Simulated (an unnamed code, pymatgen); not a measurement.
## ScBi2S4F, a series: F on site 4 exchanged with S on site 3

Space group P4/mmm (no. 123), a = 4.4858 Å, c = 9.2833 Å.

```csv
site,atom,x,y,z
2h,Bi,1/2,1/2,0.3176
1a,Sc,0,0,0
4i,S,0,1/2,0.1652
1b,F,0,0,1/2
```

The structure is made up (other elements in a known structure type) and was relaxed with DFT (PBEsol) in that symmetry; it need not be stable.

Calculated pattern (pymatgen): kinematic powder X-ray diffraction, neutral independent atoms without anomalous dispersion, Lorentz-polarisation factor of an unpolarised beam without monochromator, isotropic B of 1.01 Å² (Bi), 1.5 Å² (Sc), 1.51 Å² (S) and 1.94 Å² (F).

Radiation: Cu Kα (mean) X-rays, λ = 1.54184 Å; lines of intensity 0.1 or more. Sites are counted in the order of the table. The series: F on site 4 exchanged with S on site 3. At x = 0.4 the mixed sites hold 0.9 S, 0.1 F (multiplicity 4); 0.6 F, 0.4 S (multiplicity 1), and the other members scale with x.

The cell is held, so positions stay and only intensities move (strongest line of each pattern = 100).

```
2θ (°)  hkl  x = 0   0.02    0.1    0.4
  9.53  001    8.2    8.4    9.0   11.5
 19.12  002   34.6   34.5   34.3   33.5
 19.79  100  100.0  100.0  100.0  100.0
 22.01  101   50.4   50.3   50.1   49.1
 27.66  102   85.6   85.9   87.0   91.6
 28.13  110   41.8   42.0   42.8   46.1
 28.85  003   13.5   13.5   13.6   14.0
 29.77  111   28.1   28.2   28.5   29.9
 34.24  112    9.1    9.1    9.1    9.1
 35.23  103   53.6   53.8   54.5   57.1
 38.80  004    0.2    0.2    0.2    0.2
 40.21  200   48.0   48.1   48.4   49.7
 40.74  113   76.2   76.1   76.1   75.9
 41.42  201    1.7    1.7    1.8    2.1
 43.92  104    2.6    2.6    2.6    2.9
 44.88  202   14.3   14.3   14.3   14.0
 45.20  210   23.7   23.8   23.8   23.9
 46.30  211   13.3   13.2   13.2   13.0
 48.61  114    0.7    0.7    0.7    0.8
 49.07  005    2.7    2.8    2.8    3.0
 49.50  212   31.0   31.1   31.5   33.1
 50.24  203   12.4   12.4   12.5   12.8
 53.41  105   15.8   15.8   15.8   15.9
 54.51  213   28.8   28.8   29.2   30.6
 57.11  204    0.3    0.3    0.3    0.2
 57.52  115   12.6   12.7   12.8   13.3
 58.17  220   14.2   14.2   14.3   14.7
 59.09  221    0.6    0.6    0.7    0.8
 59.77  006    5.0    5.0    5.0    5.2
```

Among lines that reach an intensity of 2 and stay in both lists, at x = 0.4 001 rises most in proportion (8.2 to 11.5). Each list is scaled to its own strongest line, so a change of that line moves all others; ratios of lines are what counts.

The contrast between F and S is 7 electrons for X-rays and 2.81 fm for neutrons (5.654 and 2.847 fm).

Q: Read x from I(001) = 10.64, I(002) = 33.77.

The ratio I(001)/I(002) runs 0.238 at 0, 0.243 at 0.02, 0.262 at 0.1, 0.344 at 0.4. The sample's 0.315 interpolates to 0.303 on a logarithmic scale of the ratio; the value used was 0.3.

The same ends with neutrons of λ = 1 Å (no thermal factor), 2θ from 0° to 40°, the lines of either list (24 at most); a dash means under 0.1:

```
2θ (°)  hkl  x = 0    0.4
  6.17  001    7.0   13.0
 14.22  101   34.1   43.2
 17.84  102  100.0  100.0
 18.14  110   31.6   28.0
 18.60  003    3.6    3.9
 19.18  111    3.9    3.5
 22.01  112   11.5   11.3
 22.64  103    6.9    5.8
 24.88  004    1.4    1.1
 25.76  200   61.8   66.8
 26.09  113   66.0   81.1
 26.52  201    1.6    3.0
 28.08  104   19.7   19.0
 29.55  211   16.5   20.9
 30.97  114   19.3   19.9
 31.51  212   66.9   66.9
 31.96  203    5.1    5.5
 33.89  105   15.3   18.4
 34.56  213    6.2    5.2
 36.12  204    2.9    2.1
 36.37  115    5.2    5.1
 36.75  220   31.7   34.3
 37.30  221    0.8    1.6
 37.71  006   13.3   14.4
```

Measured cost of this study's runs, whether or not they are used above (ScBi2S4F), all on 4 threads of Arm Neoverse V2, shared host:

| program | run | level | atoms | k-mesh | cutoff | runs | wall time |
| --- | --- | --- | --- | --- | --- | --- | --- |
| pymatgen | X-ray powder pattern | – | – | – | – | 5 | 1.1 s each |
| pymatgen | neutron powder pattern | – | – | – | – | 2 | 1.1 s each |
| unnamed code | cell relaxation | PBEsol | 8 | 7×7×3 | 420 eV | 1 | 24 s |

[Logs are printed without paths, hosts, clocks, repeated set-up lines and the standing remarks that a program may print on its own settings, such as how far it seeks lower states.]

[A formula made up here can match a known compound.]
